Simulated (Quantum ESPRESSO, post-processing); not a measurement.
# 1T-SiSe2, 1 layer: vacuum convergence, part 2 of 2

Aim: how far one choice must go before the vacuum level and the energy of 1T-SiSe2, 1 layer stand still, and what it costs.

Quantum ESPRESSO 7.5; plane-wave DFT, PBE, GBRV ultrasoft pseudopotentials.

So far. Step 3 (Electrostatic potential): Inside the slab this potential holds the local part of the pseudopotentials, which can be repulsive at the nuclei; only its value in the vacuum has a meaning of its own. Step 5 (Electrostatic potential): Counted from each run's own zero (the valence top), the vacuum level differs from the first run's by +1 meV.

## Step 6: Self-consistent run: 14 Å of vacuum

Contents of c4.in:

```
&control
  prefix = 'c4'
  outdir = './out'
  pseudo_dir = './pseudo'
  calculation = 'scf'
  tprnfor = .true.
/
&system
  ibrav = 0
  nat = 3
  ntyp = 2
  ecutwfc = 40
  ecutrho = 200
  occupations = 'smearing'
  smearing = 'fd'
  degauss = 0.004
/
&electrons
  conv_thr = 1e-07
  mixing_beta = 0.4
  electron_maxstep = 120
  mixing_mode = 'local-TF'
/
ATOMIC_SPECIES
  Se  78.9710  se_pbe_v1.uspp.F.UPF
  Si  28.0850  si_pbe_v1.uspp.F.UPF
CELL_PARAMETERS angstrom
  3.51000000000000 0.00000000000000 0.00000000000000
  -1.75500000000000 3.03974916728338 0.00000000000000
  0.00000000000000 0.00000000000000 15.80804977807581
ATOMIC_POSITIONS crystal
  Se  0.666666666667 0.333333333333 0.442812370803
  Si  0.000000000000 0.000000000000 0.500000000000
  Se  0.333333333333 0.666666666667 0.557187629197
K_POINTS automatic
  12 12 1 0 0 0
```

On the command line:

```sh
$ OMP_NUM_THREADS=1 mpirun -n 4 pw.x -nk 4 -in c4.in > c4.out
```

What it wrote:

```text
[banner, memory and clock lines left out]
Program PWSCF v.7.5 starts
[...]
Message from routine setup:
[...]
number of electrons       =        16.00
     number of Kohn-Sham states=           12
     kinetic-energy cutoff     =      40.0000  Ry
     charge density cutoff     =     200.0000  Ry
[...]
number of k points=    19  Fermi-Dirac smearing, width (Ry)=  0.0040
[...]
Dense  grid:    54189 G-vectors     FFT dimensions: (  30,  30, 135)
[...]
negative rho (up, down):  3.174E-04 0.000E+00
     Starting wfcs are   12 randomized atomic wfcs
[...]
negative rho (up, down):  3.830E-05 0.000E+00
[...]
estimated scf accuracy    <       0.08241329 Ry
[...]
negative rho (up, down):  1.189E-07 0.000E+00
[...]
estimated scf accuracy    <       0.04657464 Ry
[...]
estimated scf accuracy    <       0.00223766 Ry
[...]
estimated scf accuracy    <       0.00137549 Ry
[...]
estimated scf accuracy    <       0.00038476 Ry
[...]
negative rho (up, down):  7.047E-06 0.000E+00
[...]
estimated scf accuracy    <       0.00017687 Ry
[...]
negative rho (up, down):  5.393E-04 0.000E+00
[...]
estimated scf accuracy    <       0.00005990 Ry
[...]
negative rho (up, down):  3.139E-04 0.000E+00
[...]
estimated scf accuracy    <       0.00000615 Ry
[...]
negative rho (up, down):  4.201E-04 0.000E+00
[...]
estimated scf accuracy    <       0.00000217 Ry
[...]
negative rho (up, down):  4.304E-04 0.000E+00
[...]
the Fermi energy is    -0.0346 ev
!    total energy              =     -96.59671881 Ry
     estimated scf accuracy    <       0.00000005 Ry
     smearing contrib. (-TS)   =      -0.00000055 Ry
     internal energy E=F+TS    =     -96.59671826 Ry
[...]
one-electron contribution =    -245.55363644 Ry
     hartree contribution      =     126.65949421 Ry
     xc contribution           =     -64.46356292 Ry
     ewald contribution        =      86.76098690 Ry
     convergence has been achieved in  10 iterations
     negative rho (up, down):  4.304E-04 0.000E+00
[...]
Total force =     0.382950     Total SCF correction =     0.000310
[...]
```

Elapsed: 8.5 s, on 4 MPI ranks of Intel Xeon 6975P-C (Granite Rapids), shared host; peak memory 0.4 GiB; 33 s of CPU time.

This step gave:

| Quantity | Value |
| --- | --- |
| Fermi energy | -0.0346 eV |
| valence top, on the run's zero | -0.5803 eV |
| conduction bottom, on the run's zero | 0.3794 eV |
| gap by band count | 0.9597 eV |

The program's own clock; routines nest. Time by routine:

| routine | wall time (s) | calls |
| --- | --- | --- |
| PWSCF | 7.8 | 1 |
| electrons | 6.74 | 1 |
| c_bands | 3.06 | 11 |
| cegterg | 2.32 | 55 |
| h_psi | 2.01 | 264 |
| fftw | 1.77 | 4186 |
| vloc_psi | 1.72 | 264 |
| sum_band | 1.46 | 11 |
| mix_rho | 1.15 | 11 |
| newd | 0.84 | 11 |
| init_run | 0.8 | 1 |
| ffts | 0.64 | 819 |
| hinit0 | 0.34 | 1 |
| fft | 0.32 | 153 |

## Step 7: Potential by pp.x

Contents of c4.pot.in:

```
&inputpp
  prefix = 'c4'
  outdir = './out'
  filplot = 'c4.pot.dat'
  plot_num = 11
/
```

On the command line:

```sh
$ OMP_NUM_THREADS=1 mpirun -n 4 pp.x -in c4.pot.in > c4.pot.out
```

Wall time 1.1 s (4 MPI ranks); peak memory 0.1 GiB; 3.5 s of CPU time.

Numbers from this step:

- potential in the middle of the vacuum, over the valence top: 5.064 eV

Counted from each run's own zero (the valence top), the vacuum level differs from the first run's by -1 meV.

## Step 8: Ground state: 12 Å of vacuum

c6.in is the input of step 6 with these lines changed:

```diff
@@ -1,3 +1,3 @@
 &control
-  prefix = 'c4'
+  prefix = 'c6'
   outdir = './out'
@@ -29,7 +29,7 @@
   -1.75500000000000 3.03974916728338 0.00000000000000
-  0.00000000000000 0.00000000000000 15.80804977807581
+  0.00000000000000 0.00000000000000 13.80804977807581
 ATOMIC_POSITIONS crystal
-  Se  0.666666666667 0.333333333333 0.442812370803
+  Se  0.666666666667 0.333333333333 0.434529140352
   Si  0.000000000000 0.000000000000 0.500000000000
-  Se  0.333333333333 0.666666666667 0.557187629197
+  Se  0.333333333333 0.666666666667 0.565470859648
 K_POINTS automatic
```

On the command line:

```sh
$ OMP_NUM_THREADS=1 mpirun -n 4 pw.x -nk 4 -in c6.in > c6.out
```

What it wrote:

```text
[banner, memory and clock lines left out]
Program PWSCF v.7.5 starts
[...]
Message from routine setup:
[...]
number of electrons       =        16.00
     number of Kohn-Sham states=           12
     kinetic-energy cutoff     =      40.0000  Ry
     charge density cutoff     =     200.0000  Ry
[...]
number of k points=    19  Fermi-Dirac smearing, width (Ry)=  0.0040
[...]
Dense  grid:    47439 G-vectors     FFT dimensions: (  30,  30, 120)
[...]
negative rho (up, down):  2.198E-04 0.000E+00
     Starting wfcs are   12 randomized atomic wfcs
[...]
negative rho (up, down):  1.539E-05 0.000E+00
[...]
estimated scf accuracy    <       0.08245089 Ry
[...]
estimated scf accuracy    <       0.04660536 Ry
[...]
estimated scf accuracy    <       0.00217945 Ry
[...]
estimated scf accuracy    <       0.00132108 Ry
[...]
estimated scf accuracy    <       0.00032030 Ry
[...]
negative rho (up, down):  7.255E-07 0.000E+00
[...]
estimated scf accuracy    <       0.00012221 Ry
[...]
negative rho (up, down):  1.616E-04 0.000E+00
[...]
estimated scf accuracy    <       0.00002838 Ry
[...]
negative rho (up, down):  1.779E-04 0.000E+00
[...]
estimated scf accuracy    <       0.00000152 Ry
[...]
negative rho (up, down):  2.924E-04 0.000E+00
[...]
estimated scf accuracy    <       0.00000071 Ry
[...]
negative rho (up, down):  2.990E-04 0.000E+00
[...]
the Fermi energy is     0.6148 ev
!    total energy              =     -96.59671747 Ry
     estimated scf accuracy    <       0.00000002 Ry
     smearing contrib. (-TS)   =      -0.00000055 Ry
     internal energy E=F+TS    =     -96.59671691 Ry
[...]
one-electron contribution =    -194.92558072 Ry
     hartree contribution      =     101.72757470 Ry
     xc contribution           =     -64.46354381 Ry
     ewald contribution        =      61.06483292 Ry
     convergence has been achieved in  10 iterations
     negative rho (up, down):  2.990E-04 0.000E+00
[...]
Total force =     0.382852     Total SCF correction =     0.000268
[...]
```

Run time: 7.1 s. Hardware: 4 MPI ranks; peak memory 0.45 GiB; 27 s of CPU time.

This step gave:

| Property | Result |
| --- | --- |
| Fermi energy | 0.6148 eV |
| valence top, on the run's zero | 0.06923 eV |
| conduction bottom, on the run's zero | 1.029 eV |
| gap by band count | 0.9594 eV |

The program's own clock; routines nest. Time by routine:

```csv
routine,wall time (s),calls
PWSCF,6.35,1
electrons,4.76,1
c_bands,2.47,11
cegterg,1.78,55
h_psi,1.69,262
fftw,1.52,4234
vloc_psi,1.47,262
init_run,1.38,1
mix_rho,0.85,11
sum_band,0.83,11
hinit0,0.7,1
ffts,0.68,777
fft,0.63,153
newd,0.42,11
```

## Step 9: Potential by pp.x

Contents of c6.pot.in:

```
&inputpp
  prefix = 'c6'
  outdir = './out'
  filplot = 'c6.pot.dat'
  plot_num = 11
/
```

On the command line:

```sh
$ OMP_NUM_THREADS=1 mpirun -n 4 pp.x -in c6.pot.in > c6.pot.out
```

It took 1.3 s on 4 MPI ranks; peak memory 0.1 GiB; 4.2 s of CPU time.

Counted from each run's own zero (the valence top), the vacuum level differs from the first run's by -1 meV.

## Step 10: SCF with pw.x: 10 Å of vacuum

c8.in is the input of step 8 with these lines changed:

```diff
@@ -1,3 +1,3 @@
 &control
-  prefix = 'c6'
+  prefix = 'c8'
   outdir = './out'
@@ -29,7 +29,7 @@
   -1.75500000000000 3.03974916728338 0.00000000000000
-  0.00000000000000 0.00000000000000 13.80804977807581
+  0.00000000000000 0.00000000000000 11.80804977807581
 ATOMIC_POSITIONS crystal
-  Se  0.666666666667 0.333333333333 0.434529140352
+  Se  0.666666666667 0.333333333333 0.423439949354
   Si  0.000000000000 0.000000000000 0.500000000000
-  Se  0.333333333333 0.666666666667 0.565470859648
+  Se  0.333333333333 0.666666666667 0.576560050646
 K_POINTS automatic
```

On the command line:

```sh
$ OMP_NUM_THREADS=1 mpirun -n 4 pw.x -nk 4 -in c8.in > c8.out
```

What it wrote:

```text
[banner, memory and clock lines left out]
Program PWSCF v.7.5 starts
[...]
Message from routine setup:
[...]
number of electrons       =        16.00
     number of Kohn-Sham states=           12
     kinetic-energy cutoff     =      40.0000  Ry
     charge density cutoff     =     200.0000  Ry
[...]
number of k points=    19  Fermi-Dirac smearing, width (Ry)=  0.0040
[...]
Dense  grid:    40475 G-vectors     FFT dimensions: (  30,  30, 108)
[...]
negative rho (up, down):  9.722E-05 0.000E+00
     Starting wfcs are   12 randomized atomic wfcs
[...]
negative rho (up, down):  2.719E-06 0.000E+00
[...]
estimated scf accuracy    <       0.08244092 Ry
[...]
estimated scf accuracy    <       0.04653690 Ry
[...]
estimated scf accuracy    <       0.00215143 Ry
[...]
estimated scf accuracy    <       0.00126229 Ry
[...]
estimated scf accuracy    <       0.00024294 Ry
[...]
negative rho (up, down):  8.130E-08 0.000E+00
[...]
estimated scf accuracy    <       0.00006189 Ry
[...]
negative rho (up, down):  1.029E-04 0.000E+00
[...]
estimated scf accuracy    <       0.00001128 Ry
[...]
negative rho (up, down):  1.201E-04 0.000E+00
[...]
estimated scf accuracy    <       0.00000031 Ry
[...]
negative rho (up, down):  1.523E-04 0.000E+00
[...]
estimated scf accuracy    <       0.00000016 Ry
[...]
negative rho (up, down):  1.514E-04 0.000E+00
[...]
the Fermi energy is     1.4855 ev
!    total energy              =     -96.59670341 Ry
     estimated scf accuracy    <          7.3E-09 Ry
     smearing contrib. (-TS)   =      -0.00000056 Ry
     internal energy E=F+TS    =     -96.59670285 Ry
[...]
one-electron contribution =    -145.16479120 Ry
     hartree contribution      =      77.35948761 Ry
     xc contribution           =     -64.46362750 Ry
     ewald contribution        =      35.67222825 Ry
     convergence has been achieved in  10 iterations
     negative rho (up, down):  1.514E-04 0.000E+00
[...]
Total force =     0.382785     Total SCF correction =     0.000178
[...]
```

Wall time 6.1 s (4 MPI ranks); peak memory 0.41 GiB.

Numbers from this step:

```
free energy                          : -1314.2651 eV
Fermi energy                         : 1.486 eV
valence top, on the run's zero       : 0.9405 eV
conduction bottom, on the run's zero : 1.899 eV
gap by band count                    : 0.9585 eV
```

The program's own clock; routines nest. Time by routine:

| routine | wall time (s) | calls |
| --- | --- | --- |
| PWSCF | 5.33 | 1 |
| electrons | 4.08 | 1 |
| c_bands | 2.06 | 11 |
| cegterg | 1.57 | 55 |
| h_psi | 1.43 | 267 |
| fftw | 1.28 | 4366 |
| vloc_psi | 1.23 | 267 |
| init_run | 1.06 | 1 |
| sum_band | 0.78 | 11 |
| mix_rho | 0.68 | 11 |
| ffts | 0.54 | 743 |
| hinit0 | 0.47 | 1 |
| fft | 0.39 | 153 |
| newd | 0.38 | 11 |

## Step 11: Potential by pp.x

Contents of c8.pot.in:

```
&inputpp
  prefix = 'c8'
  outdir = './out'
  filplot = 'c8.pot.dat'
  plot_num = 11
/
```

On the command line:

```sh
$ OMP_NUM_THREADS=1 mpirun -n 4 pp.x -in c8.pot.in > c8.pot.out
```

Elapsed: 1.2 s, on 4 MPI ranks; peak memory 0.1 GiB; 3.7 s of CPU time.

This step gave:

```
potential in the middle of the vacuum, over the valence top : 5.060 eV
```

Counted from each run's own zero (the valence top), the vacuum level differs from the first run's by -5 meV.

## Step 12: Ground state: 8 Å of vacuum

c10.in is the input of step 10 with these lines changed:

```diff
@@ -1,3 +1,3 @@
 &control
-  prefix = 'c8'
+  prefix = 'c10'
   outdir = './out'
@@ -29,7 +29,7 @@
   -1.75500000000000 3.03974916728338 0.00000000000000
-  0.00000000000000 0.00000000000000 11.80804977807581
+  0.00000000000000 0.00000000000000 9.80804977807581
 ATOMIC_POSITIONS crystal
-  Se  0.666666666667 0.333333333333 0.423439949354
+  Se  0.666666666667 0.333333333333 0.407828272746
   Si  0.000000000000 0.000000000000 0.500000000000
-  Se  0.333333333333 0.666666666667 0.576560050646
+  Se  0.333333333333 0.666666666667 0.592171727254
 K_POINTS automatic
```

On the command line:

```sh
$ OMP_NUM_THREADS=1 mpirun -n 4 pw.x -nk 4 -in c10.in > c10.out
```

What it wrote:

```text
[banner, memory and clock lines left out]
Program PWSCF v.7.5 starts
[...]
Message from routine setup:
[...]
number of electrons       =        16.00
     number of Kohn-Sham states=           12
     kinetic-energy cutoff     =      40.0000  Ry
     charge density cutoff     =     200.0000  Ry
[...]
number of k points=    19  Fermi-Dirac smearing, width (Ry)=  0.0040
[...]
Dense  grid:    33641 G-vectors     FFT dimensions: (  30,  30,  90)
[...]
negative rho (up, down):  3.082E-07 0.000E+00
     Starting wfcs are   12 randomized atomic wfcs
[...]
estimated scf accuracy    <       0.08276261 Ry
[...]
estimated scf accuracy    <       0.04654457 Ry
[...]
estimated scf accuracy    <       0.00207602 Ry
[...]
estimated scf accuracy    <       0.00113781 Ry
[...]
estimated scf accuracy    <       0.00014858 Ry
[...]
negative rho (up, down):  2.564E-07 0.000E+00
[...]
estimated scf accuracy    <       0.00002839 Ry
[...]
negative rho (up, down):  1.632E-05 0.000E+00
[...]
estimated scf accuracy    <       0.00000354 Ry
[...]
negative rho (up, down):  1.400E-05 0.000E+00
[...]
estimated scf accuracy    <       0.00000010 Ry
[...]
negative rho (up, down):  1.275E-05 0.000E+00
[...]
the Fermi energy is     2.7172 ev
!    total energy              =     -96.59660448 Ry
     estimated scf accuracy    <       0.00000003 Ry
     smearing contrib. (-TS)   =      -0.00000059 Ry
     internal energy E=F+TS    =     -96.59660389 Ry
[...]
one-electron contribution =     -96.80336690 Ry
     hartree contribution      =      53.90187251 Ry
     xc contribution           =     -64.46397418 Ry
     ewald contribution        =      10.76886467 Ry
     convergence has been achieved in   9 iterations
     negative rho (up, down):  1.275E-05 0.000E+00
[...]
Total force =     0.382435     Total SCF correction =     0.000264
[...]
```

Wall time 4.7 s (4 MPI ranks); peak memory 0.38 GiB.

Numbers from this step:

* free energy: -1314.2638 eV
* Fermi energy: 2.717 eV
* valence top, on the run's zero: 2.176 eV
* conduction bottom, on the run's zero: 3.127 eV
* gap by band count: 0.9506 eV

## Step 13: Potential by pp.x

Contents of c10.pot.in:

```
&inputpp
  prefix = 'c10'
  outdir = './out'
  filplot = 'c10.pot.dat'
  plot_num = 11
/
```

On the command line:

```sh
$ OMP_NUM_THREADS=1 mpirun -n 4 pp.x -in c10.pot.in > c10.pot.out
```

It took 1.1 s on 4 MPI ranks; peak memory 0.1 GiB.

This step gave:

| Item | Value |
| --- | --- |
| potential in the middle of the vacuum, over the valence top | 5.039 eV |

Counted from each run's own zero (the valence top), the vacuum level differs from the first run's by -26 meV.

## Step 14: The series side by side

All levels:

| level | vacuum level over the valence top (eV) | its change from the first (meV) | energy from the first (meV an atom) | SCF iterations | wall time (s) | peak memory (GiB) | CPU time (s) |
| --- | --- | --- | --- | --- | --- | --- | --- |
| 24 Å of vacuum | 5.065 | 0 | 0 | 13 | 17.74 | 0.46 | 69.85 |
| 18 Å of vacuum | 5.066 | 0.9644 | 0.005533 | 11 | 12.68 | 0.43 | 49.76 |
| 14 Å of vacuum | 5.064 | -0.6205 | 0.004082 | 10 | 8.53 | 0.4 | 33.11 |
| 12 Å of vacuum | 5.064 | -0.8295 | 0.01016 | 10 | 7.13 | 0.45 | 27.36 |
| 10 Å of vacuum | 5.06 | -4.536 | 0.07395 | 10 | 6.07 | 0.41 | 23.28 |
| 8 Å of vacuum | 5.039 | -26.01 | 0.5227 | 9 | 4.65 | 0.38 | 17.6 |

## Step 15: Summary of results

```
vacuum level over the valence top, 24 Å of vacuum                                                                  : 5.065 eV
cheapest step of the main series that, with all steps before it, keeps the vacuum level within 20 meV of the first : 10 Å of vacuum: -5 meV, 23 s of CPU time against 70 s
setting with the largest shift of the level                                                                        : 8 Å of vacuum: -26 meV
```

What this shows: The cheapest step of the main series that, with all steps before it, keeps the vacuum level within 20 meV of the first is 10 Å of vacuum: -5 meV, 23 s of CPU time against 70 s. Over the series the energy moves by up to 0.523 meV an atom and the vacuum level by up to 26 meV. The level is read in the middle of the vacuum, where a short gap still holds the tails of both faces. The times come from a shared host and are rough. Peak memory is sampled during the run and can miss the peak. The geometry is as built, not relaxed.

[Logs are printed without paths, hosts, clocks, repeated set-up lines and the standing remarks that a program may print on its own settings, such as how far it seeks lower states.]

[Hosts, paths, dates, database ids (printed as entryN), source tags and the programs' standing remarks are cut or masked in the printed files.]

[Maps of the electrostatic potential energy from the unnamed code leave out the sawtooth potential of an applied field or a dipole correction, so their vacuum need not be flat; planar profiles and work functions include it.]
